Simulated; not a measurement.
# Hf2CS2 MXene monolayer in a perpendicular field

What dipole does a perpendicular field induce in the Hf2CS2 MXene monolayer? A positive field points along +c.

Calculated with an electronic-structure code; plane-wave DFT, PBE-D3(BJ), built-in PAW (set soft_1); PAW set soft_1.

Report form: the programs' logs are mostly left out.

### 1. The starting structure

The cell holds 5 atoms: 2 S, 2 Hf and 1 C. Its edges and angles: a = 3.289 Å, b = 3.289 Å, c = 43.420 Å, α = 90.0°, β = 90.0°, γ = 120.0°. Vacuum lies along c.

### 2. Relaxing the slab

The starting cell is a guess, so the in-plane lattice and the atoms are relaxed first, with the slab cut off from its images along the normal.

Contents of input.yaml:

```yaml
crystal:
  lattice:
    - [3.289, 0.0, 0.0]
    - [-1.6445, 2.848357553, 0.0]
    - [0.0, 0.0, 43.4202985289]
  atoms:
    - { symbol: S, position: [0.3333333333, 0.6666666667, 0.428371076] }
    - { symbol: Hf, position: [0.6666666667, 0.3333333333, 0.4701118643] }
    - { symbol: C, position: [0.0, 0.0, 0.5] }
    - { symbol: Hf, position: [0.3333333333, 0.6666666667, 0.5298881357] }
    - { symbol: S, position: [0.6666666667, 0.3333333333, 0.571628924] }
  periodic: [true, true, false]
kpoints:
  mp_grid: { grid: [12, 12, 1] }
hamiltonian:
  xc: pbe
  dispersion: d3bj
  pseudopotentials: { kind: paw, paw: { folder: soft_1 } }
scf:
  occupations: { method: fermi_dirac, width: 0.05 }
  convergence: { dr2_threshold: 1.0e-09 }
relax:
  f_tol: 0.004
  max_steps: 90
  cell: {}
output:
  write_potential: true
  write_density: true
  volumetric_format: npy
```

The run is started by

```bash
dft run input.yaml --threads 2 --pin off --max-ram 3072MiB --backend cpu --events-out ev --progress --plain --runs-dir out
```

It took 82 s on 2 threads of Intel Xeon Platinum 8488C (Sapphire Rapids), shared host; peak memory 0.87 GiB; 2.7 min of CPU time.

Step by step:

```csv
step,energy less that of the first step (eV),largest force component (eV/Å),volume (Å³)
1,0.0000,1.9452,406.77
2,-0.4576,0.9524,416.75
3,-0.2700,1.9628,455.34
4,-0.5734,0.1158,436.46
5,-0.5739,0.0227,437.03
6,-0.5739,0.0002,437.01
7*,-0.5783,0.0014,437.01
8,-0.5783,0.0002,437.21
9*,-0.5783,0.0002,437.21
```

Relaxation steps marked * repeat the geometry before them on a plane-wave basis chosen anew for their cell, so energy and pressure can jump there. Relaxation step 3 was tried and not accepted.

The run keeps the 12 symmetry operations that it works with, so distortions that break them were not tested.

```
cell as run  before  after  change
      a (Å)   3.289  3.410  +3.7 %
      b (Å)   3.289  3.410  +3.7 %
```

The atoms that moved most (Å, along periodic axes as changes of fractional coordinates times the final cell, across vacuum about the mean position):

| atom | dx | dy | dz | length |
| --- | --- | --- | --- | --- |
| S5 | 0.000 | 0.000 | -0.232 | 0.232 |
| S1 | 0.000 | 0.000 | 0.232 | 0.232 |
| Hf4 | 0.000 | 0.000 | 0.020 | 0.020 |
| Hf2 | 0.000 | 0.000 | -0.020 | 0.020 |

The relaxed structure:

```cif
data_structure
_symmetry_space_group_name_H-M 'P 1'
_symmetry_Int_Tables_number 1
_cell_length_a 3.4098
_cell_length_b 3.4098
_cell_length_c 43.4203
_cell_angle_alpha 90.000
_cell_angle_beta 90.000
_cell_angle_gamma 120.000
_cell_volume 437.21
loop_
_atom_site_label
_atom_site_type_symbol
_atom_site_fract_x
_atom_site_fract_y
_atom_site_fract_z
_atom_site_occupancy
S1 S 0.33333 0.66667 0.43372 1
Hf2 Hf 0.66667 0.33333 0.46966 1
C3 C 0.00000 0.00000 0.50000 1
Hf4 Hf 0.33333 0.66667 0.53034 1
S5 S 0.66667 0.33333 0.56628 1
```

Numbers from this step:

```
energy at zero smearing : -33506.9547 eV
```

The lattice constant a goes from 3.289 to 3.410 Å.

### 3. Atoms held, field 0

A sawtooth potential applies the field, turning back in the middle of the vacuum. With the dipole correction the typed value is the field outside the slab. The induced dipole is small, so the SCF threshold is tight.

The cell differs from the one that the last finished run ended in (c 43.420 → 23.755 Å).

Contents of input.yaml:

```yaml
crystal:
  lattice:
    - [3.4098211741, 0.0, 0.0]
    - [-1.704910587, 2.9529917591, 0.0]
    - [0.0, 0.0, 23.7554526995]
  atoms:
    - { symbol: S, position: [0.3333333333, 0.6666666667, 0.3788603869] }
    - { symbol: Hf, position: [0.6666666667, 0.3333333333, 0.4445374444] }
    - { symbol: C, position: [0.0, 0.0, 0.5] }
    - { symbol: Hf, position: [0.3333333333, 0.6666666667, 0.5554625556] }
    - { symbol: S, position: [0.6666666667, 0.3333333333, 0.6211396131] }
kpoints:
  mp_grid: { grid: [18, 18, 1] }
  band_path:
    path: [[0, 0, 0], [0.5, 0, 0], [0.33333333, 0.33333333, 0], [0, 0, 0]]
    npoints: 16
hamiltonian:
  xc: pbe
  dispersion: d3bj
  pseudopotentials: { kind: paw, paw: { folder: soft_1 } }
scf:
  occupations: { method: fermi_dirac, width: 0.02585 }
  convergence: { dr2_threshold: 1.0e-10 }
efield:
  axis: 3
  dipole_correction: true
  ramp_position: 0.97
  ramp_width: 0.06
  amplitude: 0
output:
  dos: { projected: true, e_range: [-6, 5] }
  write_potential: true
  write_density: true
  volumetric_format: npy
  elf: true
```

Run time: 22 s. Hardware: 2 threads; peak memory 0.74 GiB.

Numbers from this step:

- energy at zero smearing: -33506.9525 eV
- work function, upper face: 6.128 eV
- dipole along the normal: -5.36e-7 e·Å

Running mean over a fixed 2.5 Å (it still follows the layers) of the planar mean; the ramp of the sawtooth is left out. Table of electron's electrostatic potential energy less the Fermi level by z:

```csv
z (Å),electron's electrostatic potential energy less the Fermi level (eV)
3.0,6.13
3.5,6.13
4.0,6.13
4.5,6.13
5.0,6.13
5.5,6.12
6.0,6.11
6.5,6.02
7.0,5.60
7.5,3.96
8.0,1.50
8.5,-0.897
9.0,-3.54
9.5,-6.31
10.0,-7.59
10.5,-7.59
11.0,-7.65
11.5,-7.54
12.0,-7.49
12.5,-7.62
13.0,-7.60
13.5,-7.62
14.0,-7.23
14.5,-5.02
15.0,-2.15
15.5,0.238
16.0,2.74
16.5,4.94
17.0,5.88
17.5,6.08
18.0,6.12
18.5,6.13
19.0,6.13
19.5,6.13
20.0,6.13
20.5,6.13
```

The density of states has structure finer than the step of the table below, so its rows give means over 0.2 eV, whole bins alone (the curve runs from -6 to 1.99 eV). Peaks (eV: height): -4.07: 7.84, -3.77: 7.47, -3.44: 8.73, -2.66: 10.5, -2.47: 10.1, -2.36: 7.13, -1.84: 8.78.

Density of states against energy, zero at the Fermi level; means over each step:

```csv
energy (eV),density of states (states/eV a cell)
-5.8,0
-5.6,0.165
-5.4,0.746
-5.2,1.02
-5.0,1.28
-4.8,1.48
-4.6,2.04
-4.4,1.90
-4.2,3.52
-4.0,3.22
-3.8,3.58
-3.6,2.49
-3.4,5.41
-3.2,3.77
-3.0,2.45
-2.8,4.14
-2.6,8.93
-2.4,6.66
-2.2,4.71
-2.0,4.56
-1.8,4.80
-1.6,4.64
-1.4,4.20
-1.2,4.17
-1.0,2.95
-0.8,2.34
-0.6,1.61
-0.4,1.35
-0.2,0.674
0.0,0.891
0.2,0.916
0.4,0.866
0.6,0.843
0.8,0.919
1.0,0.997
1.2,1.09
1.4,1.43
1.6,1.39
1.8,1.18
```

Projected DOS per atom over height of the atomic layer and energy from the Fermi level. Layers: S Hf C Hf S from below.

Ten even steps from '0' (0.00 states/eV) to '9' (2.10 states/eV), each cell a mean:
```
02020
02020
01010
01010
01010
00000
10101
20202
51315
62226
63336
53435
87978
32323
62226
32223
42224
22222
11211
01110
00000
00000
```
Columns: height of the atomic layer (Å) from 9 to 14.8 (not evenly spaced); rows upwards: energy from the Fermi level (eV) from -5.96 to 1.96.

The electronic bands at the labelled points (eV, zero at the Fermi level):

```csv
point,band 31,band 32,band 33,band 34,band 35,band 36,band 37,band 38
Γ,-1.24,-0.63,0.48,0.48,1.62,1.62,1.87,3.45
halfway,-1.85,-1.44,-0.79,-0.65,0.47,3.03,3.16,3.20
M,-2.63,-1.61,-1.19,-0.63,-0.25,2.77,4.73,5.00
halfway,-2.61,-2.17,-2.06,-1.44,1.12,3.61,3.98,4.21
K,-2.46,-2.19,-2.13,-2.13,2.92,2.92,2.97,4.71
halfway,-1.88,-1.76,-1.47,-1.01,1.64,1.76,3.75,4.17
Γ,-1.24,-0.63,0.48,0.48,1.62,1.62,1.87,3.45
```

ELF in the ca plane at fractional y = 0.333, with atoms of Hf and S within 0.2 Å of it. It is the smooth field of the valence electrons, not physical close to the nuclei.

Ten even steps from '0' (0.00) to '9' (0.91), each cell a mean:
```
00000000000012456323442243112589998741000000
00000000000000122148885122124786599863100000
00000000000000000169996111236860079974200000
00000000000000011158996112125872289974100000
00000000000001233236763133113788899853100000
00000000000024677521212453111368887420000000
00000000000146888862125774121123321000000000
00000000000247888863236774221111110000000000
00000000000135788741113664111146654210000000
```
Columns run along c (16.0 Å, from fractional 0.14 to 0.81 of the cell), rows up along a (3.4 Å). Atoms in or near the plane, at fractional coordinates: Hf at (0.44, 0.67), S at (0.62, 0.67).

Electrostatic potential energy in the ca plane at fractional y = 0.333, with atoms of Hf and S within 0.2 Å of it. With pseudopotentials it is smooth inside the atoms' cores, unlike the true potential.

Values in eV, 5 rows by 16 columns, each cell a mean:
```
  7   7   7   7   6   4  -7 -26  -7   0  -2 -19  -4   6   7   7
  7   7   7   7   6   5 -16 -25 -15   2  -3 -32 -15   6   7   7
  7   7   7   7   6   4  -8 -27  -7   1  -2 -21  -5   6   7   7
  7   7   7   7   6   1  -1  -3   0  -5  -7   1   5   7   7   7
  7   7   7   7   6   1   0  -2   1  -5  -8   2   5   7   7   7
```
Columns run along c (16.0 Å, from fractional 0.14 to 0.81 of the cell; values clipped at the 3rd and 97th percentile), rows up along a (3.4 Å). Atoms in or near the plane, at fractional coordinates: Hf at (0.44, 0.67), S at (0.62, 0.67).

Valence density in the ca plane at fractional y = 0.333, with atoms of Hf and S within 0.2 Å of it. It is the smooth field of the valence electrons, not physical close to the nuclei.

Values in e/Å³, 5 rows by 16 columns, each cell a mean:
```
 0  0  0  0  0  0  0  0  3  2  0  0  1  1  0  0
 0  0  0  0  0  0  0  0 18 15  0  0  1  1  0  0
 0  0  0  0  0  0  0  0  3  3  0  0  1  1  0  0
 0  0  0  0  0  0  0  0  0  0  0  0  0  0  0  0
 0  0  0  0  0  0  0  0  0  0  0  0  0  0  0  0
```
Columns run along c (16.0 Å, from fractional 0.07 to 0.75 of the cell), rows up along a (3.4 Å). Atoms in or near the plane, at fractional coordinates: Hf at (0.44, 0.67), S at (0.62, 0.67).

The work function of the upper face is 6.13 eV.

### 4. Atoms held, field 0.1 V/Å

Edit input.yaml of step 3 so:

```diff
@@ -26,7 +26,6 @@
   dipole_correction: true
-  ramp_position: 0.97
-  ramp_width: 0.06
-  amplitude: 0
+  ramp_position: 0.9474
+  ramp_width: 0.1052
+  amplitude: 0.1
 output:
-  dos: { projected: true, e_range: [-6, 5] }
   write_potential: true
@@ -34,2 +33 @@
   volumetric_format: npy
-  elf: true
```

Run time: 24 s. Hardware: 2 threads; peak memory 0.71 GiB.

The dipole is 0.0421 e·Å.

### 5. Atoms held, field -0.1 V/Å

Edit input.yaml of step 4 so:

```diff
@@ -28,3 +28,3 @@
   ramp_width: 0.1052
-  amplitude: 0.1
+  amplitude: -0.1
 output:
```

Elapsed: 23 s, on 2 threads; peak memory 0.71 GiB.

The dipole is -0.0421 e·Å.

### 6. Response, atoms held

This step: plane-wave DFT, PBE-D3(BJ), built-in PAW (set soft_1); response to a field along the normal, atoms held; PAW set soft_1.

The dipoles give the slope, and the difference of two potentials shows where the field is screened.

This step gave:

* equivalent conductor thickness p/(ε₀AE): 7.568 Å
* distance between the outer atoms: 5.755 Å

Dipole of the cell against applied field:

| applied field (V/Å) | dipole of the cell (e·Å) |
| --- | --- |
| -0.1000 | -0.0421 |
| 0.0000 | -5.4e-7 |
| 0.1000 | 0.0421 |

Local field over the applied field, running mean. From the potentials at -0.1 and 0.1 V/Å; running mean over 2.5 Å. Local field over applied field against z:

```
z (Å)  local field over applied field
  4.5                           0.999
  5.0                           0.998
  5.5                           0.993
  6.0                           0.977
  6.5                           0.936
  7.0                           0.840
  7.5                           0.685
  8.0                           0.506
  8.5                           0.326
  9.0                           0.173
  9.5                          0.0800
 10.0                          0.0474
 10.5                          0.0371
 11.0                          0.0385
 11.5                          0.0414
 12.0                          0.0416
 12.5                          0.0405
 13.0                          0.0368
 13.5                          0.0406
 14.0                          0.0585
 14.5                           0.117
 15.0                           0.241
 15.5                           0.413
 16.0                           0.595
 16.5                           0.767
 17.0                           0.895
 17.5                           0.961
 18.0                           0.987
 18.5                           0.996
 19.0                           0.999
 19.5                           1.000
```

Electrons, planar mean, per unit field. The induced electron density by z:

| z (Å) | induced electron density (e/Å³ per V/Å) |
| --- | --- |
| 4.5 | 2.5e-6 |
| 5.0 | 8.6e-6 |
| 5.5 | 2.9e-5 |
| 6.0 | 9.7e-5 |
| 6.5 | 3.0e-4 |
| 7.0 | 8.6e-4 |
| 7.5 | 0.00216 |
| 8.0 | 0.00378 |
| 8.5 | 0.00264 |
| 9.0 | 6.7e-4 |
| 9.5 | 5.8e-4 |
| 10.0 | -6.2e-4 |
| 10.5 | -1.0e-4 |
| 11.0 | 3.5e-4 |
| 11.5 | 7.4e-5 |
| 12.0 | 6.1e-5 |
| 12.5 | -3.6e-4 |
| 13.0 | -6.9e-5 |
| 13.5 | 5.0e-4 |
| 14.0 | 8.8e-5 |
| 14.5 | -7.4e-4 |
| 15.0 | -0.00119 |
| 15.5 | -0.00369 |
| 16.0 | -0.00308 |
| 16.5 | -0.00141 |
| 17.0 | -5.2e-4 |
| 17.5 | -1.7e-4 |
| 18.0 | -5.4e-5 |
| 18.5 | -1.6e-5 |
| 19.0 | -4.6e-6 |
| 19.5 | -1.3e-6 |

By hand: between -0.1 and 0.1 V/Å the dipole changes by 0.08422 e·Å, a slope of 0.4211 e·Å²/V. A perfect conductor of thickness t has p = ε₀AEt, so t = 180.95 × 0.4211 / 10.069 = 7.57 Å (e/ε₀ = 180.95 V·Å, A in Å²).

The induced dipole is that of a conductor 7.57 Å thick.

### 7. Summary of results

| Item | Value |
| --- | --- |
| gap without field | none |
| work function, upper face | 6.13 eV |
| equivalent conductor thickness, atoms held | 7.57 Å |

What this shows: The induced dipole equals that of a perfect conductor 7.57 Å thick, while the outer atoms lie 5.76 Å apart. There is no gap over 0.03 eV, with or without the field. The main runs have no spin polarisation; a magnetic state could lie lower and would change these results. Spin-orbit coupling is left out, which matters for the bands of elements this heavy. The MXene's terminations sit over the metal atoms of its far layer; the site over carbon or nitrogen, which some compounds prefer, was not run.

[Logs are printed without paths, hosts, clocks, repeated set-up lines and the standing remarks that a program may print on its own settings, such as how far it seeks lower states.]

[Hosts, paths, dates, database ids (printed as entryN), source tags and the programs' standing remarks are cut or masked in the printed files.]

[Maps of the electrostatic potential energy from the program leave out the sawtooth potential of an applied field or a dipole correction, so their vacuum need not be flat; planar profiles and work functions include it.]

[The density of states shown here was stored with 400 of the rows of the run's finer table, so its peaks can read low, often by over a quarter, or be missed, and its means over a window can be off by a tenth or more.]
